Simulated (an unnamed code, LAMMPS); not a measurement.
# Glassy 32SiO2-46B2O3-11MgO-11CaO (mol %) (137 atoms): a short ab initio trajectory, part 3 of 3

Wanted: a short trajectory of glassy 32SiO2-46B2O3-11MgO-11CaO (mol %) (137 atoms) with its pair distributions.

unnamed code; Kohn-Sham DFT, revPBE, PAW (set soft_2), plane waves.

The cell: 12 Si, 34 B, 4 Mg, 4 Ca and 83 O. The quench rate of 300 K/ps far exceeds what a furnace or splat quench reaches. The starting topology of bonds comes from the classical model. Only the Γ point is sampled, in a cell whose shortest periodic width is 12 Å.

So far, density (g/cm³): step 5 (local order late in the run) 2.49.

## (6) Single point at the last frame

The last frame is solved once more, with the analyses that the dynamics left out.

File input.yaml:

```yaml
crystal:
  lattice:
    - [11.51485, 0.0, 0.0]
    - [0.0, 11.51485, 0.0]
    - [0.0, 0.0, 11.51485]
  atoms:
    - { symbol: Si, position: [0.08443, 0.72965, 0.70853] }
    - { symbol: Si, position: [0.52977, 0.88185, 0.86227] }
    - { symbol: Si, position: [0.5489, 0.30385, 0.81692] }
    - { symbol: Si, position: [0.24678, 0.35162, 0.30683] }
    - { symbol: Si, position: [0.65437, 0.81531, 0.44046] }
    - { symbol: Si, position: [0.44789, 0.6883, 0.00375] }
    - { symbol: Si, position: [0.00257, 0.36026, 0.60982] }
    - { symbol: Si, position: [0.7557, 0.22257, 0.91601] }
    - { symbol: Si, position: [0.69608, 0.63395, 0.28086] }
    - { symbol: Si, position: [0.32673, 0.07342, 0.07185] }
    - { symbol: Si, position: [0.39766, 0.90507, 0.44861] }
    - { symbol: Si, position: [0.3261, 0.57482, 0.42401] }
    - { symbol: B, position: [0.68172, 0.8609, 0.67714] }
    - { symbol: B, position: [0.99654, 0.22304, 0.915] }
    - { symbol: B, position: [0.80502, 0.40981, 0.24375] }
    - { symbol: B, position: [0.45941, 0.63529, 0.22337] }
    - { symbol: B, position: [0.51182, 0.4803, 0.97494] }
    - { symbol: B, position: [0.87267, 0.7247, 0.12822] }
    - { symbol: B, position: [0.66561, 0.32903, 0.0882] }
    - { symbol: B, position: [0.51597, 0.09495, 0.94613] }
    - { symbol: B, position: [0.31906, 0.69084, 0.80911] }
    - { symbol: B, position: [0.14921, 0.91477, 0.99623] }
    - { symbol: B, position: [0.89257, 0.8323, 0.76138] }
    - { symbol: B, position: [0.22461, 0.29246, 0.71411] }
    - { symbol: B, position: [0.9086, 0.00648, 0.42593] }
    - { symbol: B, position: [0.10517, 0.7536, 0.16177] }
    - { symbol: B, position: [0.97768, 0.00236, 0.88725] }
    - { symbol: B, position: [0.20532, 0.77076, 0.37342] }
    - { symbol: B, position: [0.85301, 0.18993, 0.54813] }
    - { symbol: B, position: [0.45442, 0.60944, 0.64907] }
    - { symbol: B, position: [0.02017, 0.31005, 0.23954] }
    - { symbol: B, position: [0.39966, 0.96342, 0.68434] }
    [... 99 atom lines left out ...]
    - { symbol: O, position: [0.15029, 0.63219, 0.11769] }
    - { symbol: O, position: [0.41301, 0.8869, 0.78825] }
    - { symbol: O, position: [0.52446, 0.81143, 0.98848] }
    - { symbol: O, position: [0.32588, 0.70864, 0.92808] }
    - { symbol: O, position: [0.91923, 0.95027, 0.78502] }
    - { symbol: O, position: [0.97342, 0.74976, 0.79615] }
kpoints:
  mp_grid: { grid: [1, 1, 1] }
hamiltonian:
  xc: revpbe
scf:
  occupations: { method: fixed }
output:
  forces: true
  stress: true
  populations: true
  dos:
    method: { smearing: { sigma: 0.15 } }
    de: 0.1
    projected: { site_lists: { B: [B], Ca: [Ca], Mg: [Mg], O: [O], Si: [Si] } }
  eigenvalues: true
  write_density: true
  write_potential: true
  volumetric_format: npy
```

Command:

```console
$ dft run input.yaml --threads 4 --pin off --max-ram 8192MiB --backend cpu --events-out ev --progress --plain --runs-dir out
```

Numbers of over 12 decimals in the logs are rounded to 6 here.

What it wrote:

```text
[...]
Crystal: 137 atoms, lattice volume = 1526.774 Å³
Basis set: ecut = 420 eV, 29855 PW (Γ), exchange–correlation on 160×160×160 points (8 copies of the dense FFT grid, shifted against one another)
Bands: 501, of which v1, the nominal top of the filled ones, is band 364 counted from 1 (363 counted from 0)
Symmetry: 1 space group operations
[...]
k-points: 1
[...]
SCF iter   1: F=—  HF=-75296.117342 eV  |F-HF|=—  |Δ(HF+E_count)|=         —  Δρ=4.30e-3  dr2=2.78e-1  ethr=1.77e-3  ⟨swp⟩=6.0  Hψ=1814  notcnv=0  defer=135
[...]
SCF iter  10: F=-75296.128430 eV  HF=-75296.128430 eV  |F-HF|=1.32e-8  |Δ(HF+E_count)|=   2.22e-7  Δρ=1.98e-6  dr2=4.78e-8  ethr=1.37e-11  ⟨swp⟩=25.0  Hψ=5489  notcnv=0
SCF 1 converged in 10 iterations: F = -75296.128430 eV  dr2 = 4.78e-8
[...]
SCF converged after 10 iterations
Free energy (F): -75296.128430 eV
[...]
Internal energy: -75296.128430 eV  (E = F + TS)
E sigma→0 (E₀):  -75296.128430 eV
Fermi energy:    4.009460 eV
[...]
--- Forces (eV/Å), atoms counted from 1 ---
  atom   1  Si     1.02348696     0.47095777    -0.30632850
  atom   2  Si     0.99252760    -0.66477599    -0.00412479
  atom   3  Si    -2.02702281     0.53320140     0.44091906
  atom   4  Si     2.93747308    -1.45370850    -1.77217670
  atom   5  Si    -0.34209792     1.70707530    -0.03319041
  atom   6  Si    -0.71356422    -0.24600839    -0.94327199
  atom   7  Si     0.93504625     3.00620454     0.89193850
  atom   8  Si     1.89434559     1.09166183    -1.57330290
  atom   9  Si    -0.13106058    -0.19672173    -0.94587018
  atom  10  Si    -0.52704558    -0.16732099    -2.04036158
  atom  11  Si     0.53966218    -0.90388703    -2.08773273
  atom  12  Si    -2.57113980    -0.66115520     2.19620170
  atom  13  B      1.31778564     1.42120810     1.48346333
  atom  14  B     -2.18425538     0.08480751    -0.41498131
[...]
atom 136  O     -0.41526092    -0.66468078     0.10187975
  atom 137  O      0.02767237    -0.73136323     0.26247292
  max |Σ_I F_I| component: 8.57e-5 eV/Å
--- Stress (GPa, compression-positive) ---
        2.355414       1.948970      -1.003358
        1.948958       2.665802       2.080899
       -1.003341       2.080890       2.759562
  P = ⅓ Tr σ = 2.5936 GPa (25.936 kbar)
--- Band table (eV) ---
[...]
--- Löwdin populations: 137 sites ---
  site symbol       q [e]
     0     Si      2.2247
     1     Si      2.2406
     2     Si      2.2523
[...]
136      O      6.6089
  spilling = 0.010381 (of n_electrons = 728.000000)
```

Wall time 32 s (4 threads of Arm Neoverse V2, shared host); peak memory 2.3 GiB.

Read from the output:

```yaml
free_energy: -75296.1284 eV
free_energy_per_atom: -549.6068 eV/atom
scf_cycles: 10
pressure: 2.594 GPa
r_m_s_force_component: 0.9856 eV/Å
longest_force: 3.9 eV/Å
fermi_energy: 4.009 eV
spacing_of_highest_filled_and_lowest_empty_level: 4.4 eV
spilling_of_the_projection: 0.01038
```

Neighbours are counted within 1.83 Å (O-B), 2.08 Å (O-Si), 2.98 Å (O-Ca), 2.73 Å (O-Mg), the cutoffs taken from the dynamics.

Length of the force by element and coordination:

```csv
element,coordination,atoms,mean length of the force (eV/Å),spread,least,most
B,all,34,1.86,0.853,0.396,3.90
B,3,24,2.10,0.830,0.396,3.90
B,4,10,1.29,0.602,0.568,2.44
Ca,all,4,0.879,0.572,0.091,1.64
Ca,4,1,0.091,0,0.091,0.091
Ca,6,1,0.664,0,0.664,0.664
Ca,7,1,1.64,0,1.64,1.64
Ca,8,1,1.12,0,1.12,1.12
Mg,all,4,1.08,0.284,0.740,1.48
Mg,5,1,1.48,0,1.48,1.48
Mg,6,1,0.740,0,0.740,0.740
Mg,7,2,1.06,0.153,0.904,1.21
O,all,83,1.34,0.631,0.213,3.10
O,2,44,1.36,0.630,0.390,3.10
O,3,34,1.34,0.638,0.213,2.91
O,4,5,1.07,0.525,0.361,1.94
Si,all,12,2.17,0.916,0.975,3.73
```

Löwdin charges by element and coordination (they lack the spilled electrons, 0.055 e an atom on average):

```csv
element,coordination,atoms,mean charge (e),spread,least,most
B,all,34,0.628,0.0464,0.517,0.701
B,3,24,0.646,0.0394,0.544,0.701
B,4,10,0.584,0.0306,0.517,0.616
Ca,all,4,1.80,0.0054,1.79,1.81
Ca,4,1,1.80,0,1.80,1.80
Ca,6,1,1.79,0,1.79,1.79
Ca,7,1,1.80,0,1.80,1.80
Ca,8,1,1.81,0,1.81,1.81
Mg,all,4,1.67,0.013,1.66,1.69
Mg,5,1,1.67,0,1.67,1.67
Mg,6,1,1.69,0,1.69,1.69
Mg,7,2,1.67,0.0087,1.66,1.67
O,all,83,-0.587,0.140,-0.968,-0.349
O,2,44,-0.543,0.126,-0.944,-0.349
O,3,34,-0.631,0.140,-0.968,-0.423
O,4,5,-0.676,0.115,-0.851,-0.536
Si,all,12,1.75,0.0225,1.69,1.78
```

States in the cell by windows of 1 eV, zero at the Fermi level; the larger projections on atomic orbitals stand beside the total:

```csv
from (eV),to (eV),total,O p,B p,O s
-18,-17,23.9,0.3,3.9,17.3
-17,-16,6.3,0.1,0.7,4.7
-16,-11,0.0,0.0,0.0,0.0
-11,-10,6.1,4.3,0.4,0.1
-10,-9,21.9,15.3,1.4,0.5
-9,-8,27.6,19.1,3.1,0.8
-8,-7,34.1,23.8,5.3,0.8
-7,-6,44.2,31.4,7.6,0.8
-6,-5,38.7,28.3,6.4,1.2
-5,-4,54.6,42.8,6.4,2.4
-4,-3,65.0,55.7,3.9,2.3
-3,-2,83.5,76.6,2.4,1.8
-2,-1,82.6,78.3,1.3,1.0
-1,0,38.4,36.9,0.4,0.3
0,1,1.2,1.2,0.0,0.0
1,4,0.0,0.0,0.0,0.0
4,5,5.1,0.5,1.8,0.5
```

With fixed occupations the program's Fermi level is the highest filled level; weight inside the gap is the broadening of levels at its edges.

Between -26 and -18 eV lie 160 more states.

The stored curve holds about 688 of the 728 electrons; the rest, give or take the few that broadening carries across the Fermi level, lie in deeper levels below its range.

The levels nearest the highest filled one (over half full), pooled over k-points and spins:

```csv
level less the highest filled one (eV),occupation
-0.530,2
-0.404,2
-0.305,2
-0.235,2
-0.177,2
0,2
4.40,0
4.45,0
5.05,0
5.10,0
5.14,0
5.28,0
```

Valence density in the bc plane at fractional x = 0.003, with atoms of Si and B and Mg and Ca and O within 0.2 Å of it. It is the smooth field of the valence electrons, not physical close to the nuclei.

Ten steps, logarithmic in the rise over the least value, from '0' (0 e/Å³) to '9' (17 e/Å³), each cell a mean:
```
21100122321000135764200000000012
32222332321000024653100000000123
33456543221000001221000111000123
23578642100000000000012453100123
22467531000001000000014675311122
11223210000122100000014565211122
15641000001233210001112332111111
48972001111222100123322111111000
26851123322112110134432111111100
11111356642112322234431000111222
21001367753234564333321000012444
21000245532135776433321000013454
11000011110014664323432100112333
11000000000001232112332101111111
21000000000000012333221000110112
32100000000000025665310000001134
42100122212211125776311111001234
21012555432332114564224543100123
00014776533332101221136774200001
00013565322211000000125664100000
00001232110000000000012332100000
00000000000000000000000011111000
00000000000000001211000000111000
11000001110000024543100000000001
```
Columns run along b (11.5 Å), rows up along c (11.5 Å). Atoms in or near the plane, at fractional coordinates: Si at (0.36, 0.61), B at (0.22, 0.92), B at (0.31, 0.24), B at (0.60, 0.53), Mg at (0.06, 0.67), Ca at (0.56, 0.31), O at (0.19, 0.21), O at (0.13, 0.84), O at (0.47, 0.51).

Electrostatic potential energy in the bc plane at fractional x = 0.003, with atoms of Si and B and Mg and Ca and O within 0.2 Å of it. With pseudopotentials it is smooth inside the atoms' cores, unlike the true potential.

Ten even steps from '_' (-44 eV) to '@' (11 eV), each cell a mean:
```
%%%%@@@@@@%%**++**%%@@@@@@@@@@@@==..::**@@@@@@@@@@@@@@@@@@@@@@%%
--**%%@@%%**____..##@@@@@@@@@@@@##==++%%@@@@@@@@@@@@@@@@@@@@%%++
__--**++--==::__--##@@@@@@@@@@@@@@@@@@@@@@@@@@@@@@@@@@@@@@@@**..
--**++..__..**####%%@@@@@@@@@@@@@@@@@@@@@@@@@@##**%%@@@@@@@@%%++
%%%%##==::++%%@@@@@@@@@@@@@@@@@@@@@@@@@@@@@@##::..==@@@@@@@@@@%%
%%%%%%%%%%@@@@@@@@@@@@@@@@@@@@@@@@@@@@@@@@@@##==--**@@@@@@@@@@@@
##==--++##@@@@@@@@@@@@%%%%@@@@@@@@@@@@@@@@%%######%%@@@@@@@@@@%%
++____..**%%@@@@@@%%**==++##%%@@@@@@@@@@%%%%%%####%%@@@@@@@@@@%%
**::..--##%%@@%%%%**..____--##@@@@@@%%****%%%%%%%%@@@@@@@@@@@@%%
%%####%%%%%%++::--==..____::##%%@@%%##++**%%@@@@@@@@@@@@@@@@@@%%
@@@@@@@@@@%%--__..++++::--++====##**::__::##@@@@@@@@@@@@%%##**%%
@@@@@@@@@@@@%%****%%%%%%%%++..__--++..__::##@@@@@@@@@@@@%%**++##
@@@@@@@@@@@@@@@@@@@@@@@@@@%%==--**%%****##%%@@@@@@@@@@@@@@%%%%%%
@@@@@@@@@@@@@@@@@@@@@@@@@@@@@@%%%%%%%%%%%%%%@@@@@@@@@@@@@@@@@@@@
@@@@@@@@@@@@@@@@@@@@@@@@@@@@@@%%##****##%%@@@@@@%%%%%%%%@@@@@@@@
%%@@@@@@@@@@@@@@@@@@@@@@@@@@%%##==..__::**%%@@@@%%%%%%%%@@@@@@%%
##@@@@@@@@@@@@@@%%##**##%%@@%%##::____..++%%@@@@%%%%%%%%@@@@%%**
@@@@@@@@@@**==****..__==##%%%%%%++::::==##%%##++**%%@@@@@@@@@@@@
@@@@@@@@%%::__..==..__--##%%@@%%%%####%%%%%%--__::**@@@@@@@@@@@@
@@@@@@@@@@++--++%%##**##%%@@@@@@@@%%@@@@@@@@++::--##@@@@@@@@@@@@
@@@@@@@@@@@@@@@@@@@@@@@@@@@@@@@@@@@@@@@@@@@@@@%%%%@@@@@@@@@@@@@@
@@@@@@@@@@@@@@@@@@@@@@@@@@@@@@@@@@@@@@@@@@@@@@@@@@@@@@@@@@@@@@@@
@@@@@@@@@@@@@@@@@@@@@@@@@@@@@@@@@@@@@@@@@@@@@@@@@@@@@@@@@@@@@@@@
@@@@@@@@@@@@@@@@@@@@@@@@@@@@@@@@##++**%%@@@@@@@@@@@@@@@@@@@@@@@@
```
Columns run along b (11.5 Å; values clipped at the 3rd and 97th percentile), rows up along c (11.5 Å). Atoms in or near the plane, at fractional coordinates: Si at (0.36, 0.61), B at (0.22, 0.92), B at (0.31, 0.24), B at (0.60, 0.53), Mg at (0.06, 0.67), Ca at (0.56, 0.31), O at (0.19, 0.21), O at (0.13, 0.84), O at (0.47, 0.51).

Mean Löwdin charges: B +0.63, Ca +1.80, Mg +1.67, O -0.59, Si +1.75 e (they miss 1.0 % of the electrons, so they add up to more than the cell's charge). The largest share in the top eV of filled states is O p (97 % of the projected weight), and in the lowest eV of empty states B p (45 % of the projected weight).

Local excerpt of 13 atoms (numbers count through the whole input) about O118, which has 4 bonded neighbours where the commonest count for O is 2; x, y, z are measured from there.

```csv
atom,x,y,z,distance (Å),bonds,Löwdin charge (e),Fx,Fy,Fz (eV/Å)
O118,0.00,0.00,0.00,0.00,4,-0.68,0.85,-0.39,-1.70
B26,1.42,0.23,-0.57,1.55,4,0.57,0.82,-1.00,0.33
B18,-1.25,-0.10,-0.95,1.58,4,0.59,-0.84,0.46,-0.97
Mg47,-0.76,0.81,1.63,1.97,7,1.66,0.18,0.47,0.75
O59,-2.27,-0.04,0.15,2.27,3,-0.69,-0.74,-0.74,-0.82
Ca52,0.42,-2.00,1.15,2.34,7,1.80,0.84,-1.08,-0.92
O86,1.34,1.27,-1.50,2.38,3,-0.44,-0.41,1.12,-2.06
O132,1.94,-1.16,-1.08,2.51,3,-0.45,-0.47,2.29,1.74
O97,2.38,0.73,0.49,2.54,3,-0.56,-0.55,-1.14,-1.24
O77,-1.42,1.00,-1.97,2.62,2,-0.47,0.03,-0.69,0.68
O71,-1.46,-1.38,-1.74,2.66,2,-0.46,0.80,0.75,0.62
O74,-0.54,-0.95,2.72,2.93,3,-0.77,-0.25,1.63,0.67
O81,-0.40,2.88,1.20,3.14,4,-0.85,-0.03,-0.30,0.20
```

The column of bonds counts only the pairs O-B within 1.83 Å, O-Si within 2.08 Å, O-Ca within 2.98 Å, O-Mg within 2.73 Å; other neighbours, such as metal atoms beside each other in a compound, aren't counted, and periodic images can show an atom twice.

## (7) What came out

- mean temperature, second half: 526.6 K
- temperature swing, second half: 22.85 K
- slope of the conserved energy against time, by least squares: -0.4322 meV/atom/ps
- free energy per atom: -549.6068 eV/atom
- pressure: 2.594 GPa
- r.m.s. force component: 0.9856 eV/Å
- gap (highest filled to lowest empty level): 4.4 eV
- wall time of the 3 DFT runs: 29 min

In words: Over the second half of 158 fs the temperature averages 527 K with swings of 23 K r.m.s. The conserved energy stays within 0.15 meV/atom, peak to peak. The mean temperature of 527 K lies well off the 400 K of the input, so the thermostat hasn't yet brought the run to equilibrium. The count of bonds goes from 213 in the first frame to 210 in the last, by one set of cutoffs: 8 pairs passed out of them and 5 came within. The run spans 0.16 ps, too short for its means to be equilibrium values. Counting bonds as in the table, 71 % of B atoms have 3, 50 % of Mg atoms have 7 and 53 % of O atoms have 2 bonded neighbours. 93 % of the oxygens bridge two formers (Si and B) and 7 % are non-bridging.

Between filled and empty levels lie 4.40 eV (at Γ alone); a semilocal functional tends to put such gaps too low. In a disordered cell it changes from sample to sample, and tail or defect levels can set it.

Caveats: The starting topology of bonds comes from the classical model; in DFT 8 of its 213 bonded pairs passed out of the cutoffs and 5 came within them. The pressure of 2.6 GPa is that of one thermal frame at a volume set beforehand, without the kinetic term.

[Logs are printed without paths, hosts, clocks, repeated set-up lines and the standing remarks that a program may print on its own settings, such as how far it seeks lower states.]

[Hosts, paths, dates, database ids (printed as entryN), source tags and the programs' standing remarks are cut or masked in the printed files.]
